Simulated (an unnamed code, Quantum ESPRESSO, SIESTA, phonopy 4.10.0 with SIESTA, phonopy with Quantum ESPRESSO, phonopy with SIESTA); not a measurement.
# Cs3SeI (Pm-3m): what a setting does to phonons from forces, part 2 of 3

Wanted: convergence of finite-displacement phonons of Cs3SeI (Pm-3m).

Quantum ESPRESSO 7.5; DFT LDA, scalar-relativistic, plane waves, JTH PAW pseudopotentials (first level; the others are named where they enter).

So far, highest optical zone-centre mode (no LO-TO term) (cm⁻¹): step 5 (force constants by phonopy, Quantum ESPRESSO LDA (own cell)) 128.

The structure was built from a prototype and need not be the compound's stable phase.

**7. Force constants by phonopy, basis TZP**

Level of this step: DFT LDA, numerical atomic orbitals (TZP), PseudoDojo norm-conserving pseudopotentials converted to PSML (phonopy 4.10.0 with SIESTA).

phonons.py

```python
import numpy as np
import phonopy

ph = phonopy.load('phonopy_disp.yaml', produce_fc=False, is_nac=False)
f = np.load('forces.npy')
ph.forces = f - f.mean(axis=1, keepdims=True)
ph.produce_force_constants()
ph.symmetrize_force_constants()
ph.run_qpoints([[0, 0, 0]])
print('THz', np.round(ph.qpoints.frequencies[0], 3))
ph.set_irreps([0, 0, 0], degeneracy_tolerance=0.05)
ph.show_irreps()
```

Command:

```
> python phonons.py
```

The program printed:

```text
THz [-1.558 -1.558 -1.558 -0.735 -0.735 -0.735 -0.    -0.     0.     1.351
  1.351  1.351  4.616  4.616  4.616]

-------------------------------
  Irreducible representations
-------------------------------
q-point: [0. 0. 0.]
Point group: m-3m
Point group at q-point: m-3m

Original rotation matrices:

     1         2         3         4         5         6
 --------  --------  --------  --------  --------  --------
  1  0  0  -1  0  0   0 -1  0   0  1  0  -1  0  0   1  0  0
  0  1  0   0 -1  0   1  0  0  -1  0  0   0 -1  0   0  1  0
  0  0  1   0  0 -1   0  0  1   0  0 -1   0  0  1   0  0 -1

     7         8         9        10        11        12
 --------  --------  --------  --------  --------  --------
[...]
13        14        15        16        17        18
 --------  --------  --------  --------  --------  --------
[...]
37        38        39        40        41        42
[...]
43        44        45        46        47        48
[...]
Transformation matrix:

 1.000  0.000  0.000
 0.000  1.000  0.000
[...]
C2        sgd       C3        S6        C4        S4
[...]
C3        S6        C2        sgd       C3        S6
[...]
C4        S4        C3        S6        C4        S4
[...]
C3        S6        C2        sgd       C3        S6
 --------  --------  --------  --------  --------  --------
[...]
C2        sgd       C3        S6        C4        S4
 --------  --------  --------  --------  --------  --------
[...]
0  0 -1   0  0  1   0  0 -1   0  0  1   0  0 -1   0  0  1
  0 -1  0   0  1  0  -1  0  0   1  0  0   0  1  0   0 -1  0

Character table:

  1 (  -1.558): T2u
    ( 3,   0.0) ( 3, 180.0) ( 1, 180.0) ( 1,   0.0) ( 1, 180.0) ( 1,   0.0)
    ( 1, 180.0) ( 1,   0.0) ( 1, 180.0) ( 1,   0.0) ( 1,   0.0) ( 1, 180.0)
    ( 1, 180.0) ( 1,   0.0) ( 1,   0.0) ( 1, 180.0) ( 0,   0.0) ( 0,   0.0)
[...]
4 (  -0.735): T1u
[...]
7 (  -0.000): T1u
[...]
10 (   1.351): T1u
[...]
13 (   4.616): T1u
[...]
( 0,   0.0) ( 0,   0.0) ( 1, 180.0) ( 1,   0.0) ( 0,   0.0) ( 0,   0.0)
    ( 1, 180.0) ( 1,   0.0) ( 0,   0.0) ( 0,   0.0) ( 1,   0.0) ( 1, 180.0)
```

The highest optical mode goes from 128 cm⁻¹ in the first run to 154 cm⁻¹ in the same cell.

**8. Side by side: Quantum ESPRESSO LDA JTH PAW 40 (own cell) and SIESTA LDA TZP**

Both runs label their modes, so like is set beside like.

Worked out from the results:

| Quantity | Value |
| --- | --- |
| root-mean-square difference | 20.45 cm⁻¹ |
| largest difference | 26.12 cm⁻¹ |

Optical modes, paired by symmetry label. Frequencies side by side, by row:

```tsv
q (reciprocal lattice)	mode	Quantum ESPRESSO LDA JTH PAW 40 (own cell) (cm⁻¹)	SIESTA LDA TZP (cm⁻¹)
0 0 0	1	-37.97	-24.53
0 0 0	2	-37.97	-24.53
0 0 0	3	-37.97	-24.53
0 0 0	4	-29.72	-51.97
0 0 0	5	-29.72	-51.97
0 0 0	6	-29.72	-51.97
0 0 0	10	27.33	45.07
0 0 0	11	27.33	45.07
0 0 0	12	27.33	45.07
0 0 0	13	127.8	154
0 0 0	14	127.8	154
0 0 0	15	127.8	154
```

The largest difference on the solved modes is 26.1 cm⁻¹, 20 % of the first level's highest frequency, on a mode that goes from 128 to 154 cm⁻¹.

**9. Forces on displaced atoms, basis SZ**

Strictly confined atomic orbitals (SZ) keep the basis small; forces then carry an error of the basis and a ripple from the real-space grid.

This step: DFT LDA, numerical atomic orbitals (SZ), PseudoDojo norm-conserving pseudopotentials converted to PSML (SIESTA 5.4.2).

forces.py

```python
import os
import numpy as np
from ase.io import read, write
from ase.units import Rydberg
from ase.calculators.siesta import Siesta
from ase.calculators.siesta.parameters import Species
from glob import glob

def calculator(label):
    return Siesta(label='siesta', directory=label, command='mpirun -n 4 siesta < PREFIX.fdf > PREFIX.out', xc='PW92', basis_set='SZ',
                  energy_shift=0.01 * Rydberg, mesh_cutoff=800 * Rydberg, spin='non-polarized', pseudo_path=os.path.abspath('pseudo'), symlink_pseudos=True,
                  species=[Species(symbol=e, basis_set='SZ', pseudopotential=e + '.psml') for e in ['I', 'Se', 'Cs']],
                  fdf_arguments={'kgrid.MonkhorstPack': ['4 0 0 0.0', '0 4 0 0.0', '0 0 4 0.0'], 'SCF.DM.Tolerance': 1e-6, 'MaxSCFIterations': 200, 'SCF.MustConverge': True,
                                 'ElectronicTemperature': '0.01 eV', 'SCF.Mixer.Weight': 0.2, 'SCF.Mixer.History': 8, 'Diag.ParallelOverK': True,
                                 'Grid.CellSampling': ['0.5 0.5 0.0', '0.5 0.0 0.5', '0.0 0.5 0.5']})

forces = []
for name in sorted(glob('POSCAR-*')):
    atoms = read(name, format='vasp')
    atoms.calc = calculator(name.replace('POSCAR', 'disp'))
    forces.append(atoms.get_forces())
    print(name, 'energy', round(atoms.get_potential_energy(), 6), 'eV  largest force', round(float(abs(forces[-1]).max()), 5), 'eV/A', flush=True)
np.save('forces.npy', np.array(forces))
```

POSCAR

```
I  Se Cs
 1.0000000000000000
     6.6198800999999978    0.0000000000000000    0.0000000000000000
     0.0000000000000000    6.6198800999999978    0.0000000000000000
     0.0000000000000000    0.0000000000000000    6.6198800999999978
 I   Se  Cs 
   1   1   3
Direct
  0.0000000000000000  0.0000000000000000  0.0000000000000000
  0.4999999999999999  0.4999999999999999  0.4999999999999999
  0.4999999999999999  0.4999999999999999  0.0000000000000000
  0.4999999999999999  0.0000000000000000  0.4999999999999999
  0.0000000000000000  0.4999999999999999  0.4999999999999999
```

displace.py

```python
import phonopy
from phonopy.interface.calculator import read_crystal_structure, write_supercells_with_displacements

cell, info = read_crystal_structure('POSCAR', interface_mode='vasp')
ph = phonopy.Phonopy(cell, supercell_matrix=[1, 1, 1], primitive_matrix='P')
ph.generate_displacements(distance=0.02)
write_supercells_with_displacements('vasp', ph.supercell, ph.supercells_with_displacements)
ph.save('phonopy_disp.yaml')
print(len(ph.supercells_with_displacements), 'displaced supercells of', len(ph.supercell), 'atoms')
```

Command:

```
> python displace.py
> python forces.py
```

The program printed:

```text
POSCAR-001 energy -5559.942608 eV  largest force 0.00704 eV/A
POSCAR-002 energy -5559.941659 eV  largest force 0.09188 eV/A
POSCAR-003 energy -5559.94196 eV  largest force 0.084 eV/A
```

The largest force components lie between 0.0070 and 0.092 eV/Å.

**10. From forces to phonons, basis SZ**

phonons.py is that of step 7.

Command:

```
> python phonons.py
```

The program printed:

```text
THz [-1.135 -1.135 -1.135 -0.618 -0.618 -0.618  0.     0.     0.     1.392
  1.392  1.392  4.84   4.84   4.84 ]

-------------------------------
  Irreducible representations
-------------------------------
q-point: [0. 0. 0.]
Point group: m-3m
Point group at q-point: m-3m

Original rotation matrices:

     1         2         3         4         5         6
 --------  --------  --------  --------  --------  --------
  1  0  0  -1  0  0   0 -1  0   0  1  0  -1  0  0   1  0  0
  0  1  0   0 -1  0   1  0  0  -1  0  0   0 -1  0   0  1  0
  0  0  1   0  0 -1   0  0  1   0  0 -1   0  0  1   0  0 -1

     7         8         9        10        11        12
 --------  --------  --------  --------  --------  --------
[...]
13        14        15        16        17        18
 --------  --------  --------  --------  --------  --------
[...]
37        38        39        40        41        42
[...]
43        44        45        46        47        48
[...]
Transformation matrix:

 1.000  0.000  0.000
 0.000  1.000  0.000
[...]
C2        sgd       C3        S6        C4        S4
[...]
C3        S6        C2        sgd       C3        S6
[...]
C4        S4        C3        S6        C4        S4
[...]
C3        S6        C2        sgd       C3        S6
 --------  --------  --------  --------  --------  --------
[...]
C2        sgd       C3        S6        C4        S4
 --------  --------  --------  --------  --------  --------
[...]
0  0 -1   0  0  1   0  0 -1   0  0  1   0  0 -1   0  0  1
  0 -1  0   0  1  0  -1  0  0   1  0  0   0  1  0   0 -1  0

Character table:

  1 (  -1.135): T1u
    ( 3,   0.0) ( 3, 180.0) ( 1,   0.0) ( 1, 180.0) ( 1, 180.0) ( 1,   0.0)
    ( 1,   0.0) ( 1, 180.0) ( 1, 180.0) ( 1,   0.0) ( 1, 180.0) ( 1,   0.0)
    ( 1, 180.0) ( 1,   0.0) ( 1, 180.0) ( 1,   0.0) ( 0,   0.0) ( 0,   0.0)
[...]
4 (  -0.618): T2u
[...]
7 (  -0.000): T1u
[...]
10 (   1.392): T1u
[...]
13 (   4.840): T1u
[...]
( 0,   0.0) ( 0,   0.0) ( 1, 180.0) ( 1,   0.0) ( 0,   0.0) ( 0,   0.0)
    ( 1, 180.0) ( 1,   0.0) ( 0,   0.0) ( 0,   0.0) ( 1,   0.0) ( 1, 180.0)
```

The highest optical mode goes from 128 cm⁻¹ in the first run to 161 cm⁻¹ in the same cell.

**11. Side by side: Quantum ESPRESSO LDA JTH PAW 40 (own cell) and SIESTA LDA SZ**

Numbers from this step:

* root-mean-square difference: 19.86 cm⁻¹
* largest difference: 33.6 cm⁻¹

Optical modes, paired by symmetry label. Frequencies side by side, by row:

```tsv
q (reciprocal lattice)	mode	Quantum ESPRESSO LDA JTH PAW 40 (own cell) (cm⁻¹)	SIESTA LDA SZ (cm⁻¹)
0 0 0	1	-37.97	-37.87
0 0 0	2	-37.97	-37.87
0 0 0	3	-37.97	-37.87
0 0 0	4	-29.72	-20.6
0 0 0	5	-29.72	-20.6
0 0 0	6	-29.72	-20.6
0 0 0	10	27.33	46.43
0 0 0	11	27.33	46.43
0 0 0	12	27.33	46.43
0 0 0	13	127.8	161.4
0 0 0	14	127.8	161.4
0 0 0	15	127.8	161.4
```

The largest difference on the solved modes is 33.6 cm⁻¹, 26 % of the first level's highest frequency, on a mode that goes from 128 to 161 cm⁻¹.

**12. Forces on displaced atoms, basis SZP**

Strictly confined atomic orbitals (SZP) keep the basis small; forces then carry an error of the basis and a ripple from the real-space grid.

This step: DFT LDA, numerical atomic orbitals (SZP), PseudoDojo norm-conserving pseudopotentials converted to PSML (SIESTA 5.4.2).

forces.py: that of step 9 with these lines changed.

```diff
@@ -9,5 +9,5 @@
 def calculator(label):
-    return Siesta(label='siesta', directory=label, command='mpirun -n 4 siesta < PREFIX.fdf > PREFIX.out', xc='PW92', basis_set='SZ',
+    return Siesta(label='siesta', directory=label, command='mpirun -n 4 siesta < PREFIX.fdf > PREFIX.out', xc='PW92', basis_set='SZP',
                   energy_shift=0.01 * Rydberg, mesh_cutoff=800 * Rydberg, spin='non-polarized', pseudo_path=os.path.abspath('pseudo'), symlink_pseudos=True,
-                  species=[Species(symbol=e, basis_set='SZ', pseudopotential=e + '.psml') for e in ['I', 'Se', 'Cs']],
+                  species=[Species(symbol=e, basis_set='SZP', pseudopotential=e + '.psml') for e in ['I', 'Se', 'Cs']],
                   fdf_arguments={'kgrid.MonkhorstPack': ['4 0 0 0.0', '0 4 0 0.0', '0 0 4 0.0'], 'SCF.DM.Tolerance': 1e-6, 'MaxSCFIterations': 200, 'SCF.MustConverge': True,
```

POSCAR is that of step 9.

displace.py is that of step 9.

Command:

```
> python displace.py
> python forces.py
```

The program printed:

```text
POSCAR-001 energy -5564.659142 eV  largest force 0.00506 eV/A
POSCAR-002 energy -5564.658271 eV  largest force 0.09266 eV/A
POSCAR-003 energy -5564.658645 eV  largest force 0.08071 eV/A
```

The largest force components lie between 0.0051 and 0.093 eV/Å.

**13. From forces to phonons, basis SZP**

phonons.py is that of step 10.

Command:

```
> python phonons.py
```

The program printed:

```text
THz [-1.661 -1.661 -1.661 -0.793 -0.793 -0.793 -0.     0.     0.     1.151
  1.151  1.151  4.818  4.818  4.818]

-------------------------------
  Irreducible representations
-------------------------------
q-point: [0. 0. 0.]
Point group: m-3m
Point group at q-point: m-3m

Original rotation matrices:

     1         2         3         4         5         6
 --------  --------  --------  --------  --------  --------
  1  0  0  -1  0  0   0 -1  0   0  1  0  -1  0  0   1  0  0
  0  1  0   0 -1  0   1  0  0  -1  0  0   0 -1  0   0  1  0
  0  0  1   0  0 -1   0  0  1   0  0 -1   0  0  1   0  0 -1

     7         8         9        10        11        12
 --------  --------  --------  --------  --------  --------
[...]
13        14        15        16        17        18
 --------  --------  --------  --------  --------  --------
[...]
37        38        39        40        41        42
[...]
43        44        45        46        47        48
[...]
Transformation matrix:

 1.000  0.000  0.000
 0.000  1.000  0.000
[...]
C2        sgd       C3        S6        C4        S4
[...]
C3        S6        C2        sgd       C3        S6
[...]
C4        S4        C3        S6        C4        S4
[...]
C3        S6        C2        sgd       C3        S6
 --------  --------  --------  --------  --------  --------
[...]
C2        sgd       C3        S6        C4        S4
 --------  --------  --------  --------  --------  --------
[...]
0  0 -1   0  0  1   0  0 -1   0  0  1   0  0 -1   0  0  1
  0 -1  0   0  1  0  -1  0  0   1  0  0   0  1  0   0 -1  0

Character table:

  1 (  -1.661): T2u
    ( 3,   0.0) ( 3, 180.0) ( 1, 180.0) ( 1,   0.0) ( 1, 180.0) ( 1,   0.0)
    ( 1, 180.0) ( 1,   0.0) ( 1, 180.0) ( 1,   0.0) ( 1,   0.0) ( 1, 180.0)
    ( 1, 180.0) ( 1,   0.0) ( 1,   0.0) ( 1, 180.0) ( 0,   0.0) ( 0,   0.0)
[...]
4 (  -0.793): T1u
[...]
7 (  -0.000): T1u
[...]
10 (   1.151): T1u
[...]
13 (   4.818): T1u
[...]
( 0,   0.0) ( 0,   0.0) ( 1, 180.0) ( 1,   0.0) ( 0,   0.0) ( 0,   0.0)
    ( 1, 180.0) ( 1,   0.0) ( 0,   0.0) ( 0,   0.0) ( 1,   0.0) ( 1, 180.0)
```

The highest optical mode goes from 128 cm⁻¹ in the first run to 161 cm⁻¹ in the same cell.

**14. The two compared: Quantum ESPRESSO LDA JTH PAW 40 (own cell) and SIESTA LDA SZP**

Numbers from this step:

| Property | Result |
| --- | --- |
| root-mean-square difference | 22.34 cm⁻¹ |
| largest difference | 32.86 cm⁻¹ |

Optical modes, paired by symmetry label. Frequencies side by side, by row:

```tsv
q (reciprocal lattice)	mode	Quantum ESPRESSO LDA JTH PAW 40 (own cell) (cm⁻¹)	SIESTA LDA SZP (cm⁻¹)
0 0 0	1	-37.97	-26.45
0 0 0	2	-37.97	-26.45
0 0 0	3	-37.97	-26.45
0 0 0	4	-29.72	-55.42
0 0 0	5	-29.72	-55.42
0 0 0	6	-29.72	-55.42
0 0 0	10	27.33	38.4
0 0 0	11	27.33	38.4
0 0 0	12	27.33	38.4
0 0 0	13	127.8	160.7
0 0 0	14	127.8	160.7
0 0 0	15	127.8	160.7
```

The largest difference on the solved modes is 32.9 cm⁻¹, 26 % of the first level's highest frequency, on a mode that goes from 128 to 161 cm⁻¹.

**15. Forces on displaced atoms, basis DZ**

Strictly confined atomic orbitals (DZ) keep the basis small; forces then carry an error of the basis and a ripple from the real-space grid.

This step: DFT LDA, numerical atomic orbitals (DZ), PseudoDojo norm-conserving pseudopotentials converted to PSML (SIESTA 5.4.2).

forces.py: that of step 12 with these lines changed.

```diff
@@ -9,5 +9,5 @@
 def calculator(label):
-    return Siesta(label='siesta', directory=label, command='mpirun -n 4 siesta < PREFIX.fdf > PREFIX.out', xc='PW92', basis_set='SZP',
+    return Siesta(label='siesta', directory=label, command='mpirun -n 4 siesta < PREFIX.fdf > PREFIX.out', xc='PW92', basis_set='DZ',
                   energy_shift=0.01 * Rydberg, mesh_cutoff=800 * Rydberg, spin='non-polarized', pseudo_path=os.path.abspath('pseudo'), symlink_pseudos=True,
-                  species=[Species(symbol=e, basis_set='SZP', pseudopotential=e + '.psml') for e in ['I', 'Se', 'Cs']],
+                  species=[Species(symbol=e, basis_set='DZ', pseudopotential=e + '.psml') for e in ['I', 'Se', 'Cs']],
                   fdf_arguments={'kgrid.MonkhorstPack': ['4 0 0 0.0', '0 4 0 0.0', '0 0 4 0.0'], 'SCF.DM.Tolerance': 1e-6, 'MaxSCFIterations': 200, 'SCF.MustConverge': True,
```

POSCAR is that of step 12.

displace.py is that of step 12.

Command:

```
> python displace.py
> python forces.py
```

The program printed:

```text
POSCAR-001 energy -5562.26374 eV  largest force 0.00769 eV/A
POSCAR-002 energy -5562.262806 eV  largest force 0.08847 eV/A
POSCAR-003 energy -5562.26312 eV  largest force 0.08141 eV/A
```

The largest force components lie between 0.0077 and 0.088 eV/Å.

**16. Force constants by phonopy, basis DZ**

phonons.py is that of step 13.

Command:

```
> python phonons.py
```

The program printed:

```text
THz [-1.094 -1.094 -1.094 -0.576 -0.576 -0.576 -0.    -0.     0.     1.682
  1.682  1.682  4.744  4.744  4.744]

-------------------------------
  Irreducible representations
-------------------------------
q-point: [0. 0. 0.]
Point group: m-3m
Point group at q-point: m-3m

Original rotation matrices:

     1         2         3         4         5         6
 --------  --------  --------  --------  --------  --------
  1  0  0  -1  0  0   0 -1  0   0  1  0  -1  0  0   1  0  0
  0  1  0   0 -1  0   1  0  0  -1  0  0   0 -1  0   0  1  0
  0  0  1   0  0 -1   0  0  1   0  0 -1   0  0  1   0  0 -1

     7         8         9        10        11        12
 --------  --------  --------  --------  --------  --------
[...]
13        14        15        16        17        18
 --------  --------  --------  --------  --------  --------
[...]
37        38        39        40        41        42
[...]
43        44        45        46        47        48
[...]
Transformation matrix:

 1.000  0.000  0.000
 0.000  1.000  0.000
[...]
C2        sgd       C3        S6        C4        S4
[...]
C3        S6        C2        sgd       C3        S6
[...]
C4        S4        C3        S6        C4        S4
[...]
C3        S6        C2        sgd       C3        S6
 --------  --------  --------  --------  --------  --------
[...]
C2        sgd       C3        S6        C4        S4
 --------  --------  --------  --------  --------  --------
[...]
0  0 -1   0  0  1   0  0 -1   0  0  1   0  0 -1   0  0  1
  0 -1  0   0  1  0  -1  0  0   1  0  0   0  1  0   0 -1  0

Character table:

  1 (  -1.094): T1u
    ( 3,   0.0) ( 3, 180.0) ( 1,   0.0) ( 1, 180.0) ( 1, 180.0) ( 1,   0.0)
    ( 1,   0.0) ( 1, 180.0) ( 1, 180.0) ( 1,   0.0) ( 1, 180.0) ( 1,   0.0)
    ( 1, 180.0) ( 1,   0.0) ( 1, 180.0) ( 1,   0.0) ( 0,   0.0) ( 0,   0.0)
[...]
4 (  -0.576): T2u
[...]
7 (  -0.000): T1u
[...]
10 (   1.682): T1u
[...]
13 (   4.744): T1u
[...]
( 0,   0.0) ( 0,   0.0) ( 1, 180.0) ( 1,   0.0) ( 0,   0.0) ( 0,   0.0)
    ( 1, 180.0) ( 1,   0.0) ( 0,   0.0) ( 0,   0.0) ( 1,   0.0) ( 1, 180.0)
```

The highest optical mode goes from 128 cm⁻¹ in the first run to 158 cm⁻¹ in the same cell.

**17. Side by side: Quantum ESPRESSO LDA JTH PAW 40 (own cell) and SIESTA LDA DZ**

Numbers from this step:

* root-mean-square difference: 21.59 cm⁻¹
* largest difference: 30.38 cm⁻¹

Optical modes, paired by symmetry label. Frequencies side by side, by row:

```tsv
q (reciprocal lattice)	mode	Quantum ESPRESSO LDA JTH PAW 40 (own cell) (cm⁻¹)	SIESTA LDA DZ (cm⁻¹)
0 0 0	1	-37.97	-36.49
0 0 0	2	-37.97	-36.49
0 0 0	3	-37.97	-36.49
0 0 0	4	-29.72	-19.2
0 0 0	5	-29.72	-19.2
0 0 0	6	-29.72	-19.2
0 0 0	10	27.33	56.11
0 0 0	11	27.33	56.11
0 0 0	12	27.33	56.11
0 0 0	13	127.8	158.2
0 0 0	14	127.8	158.2
0 0 0	15	127.8	158.2
```

The largest difference on the solved modes is 30.4 cm⁻¹, 24 % of the first level's highest frequency, on a mode that goes from 128 to 158 cm⁻¹.

(Continued in part 3 of 3.)

[Host names and launcher messages were left out of these logs when they were recorded.]

[Logs are printed without paths, hosts, clocks, repeated set-up lines and the standing remarks that a program may print on its own settings, such as how far it seeks lower states.]

[Hosts, paths, dates, database ids (printed as entryN), source tags and the programs' standing remarks are cut or masked in the printed files.]
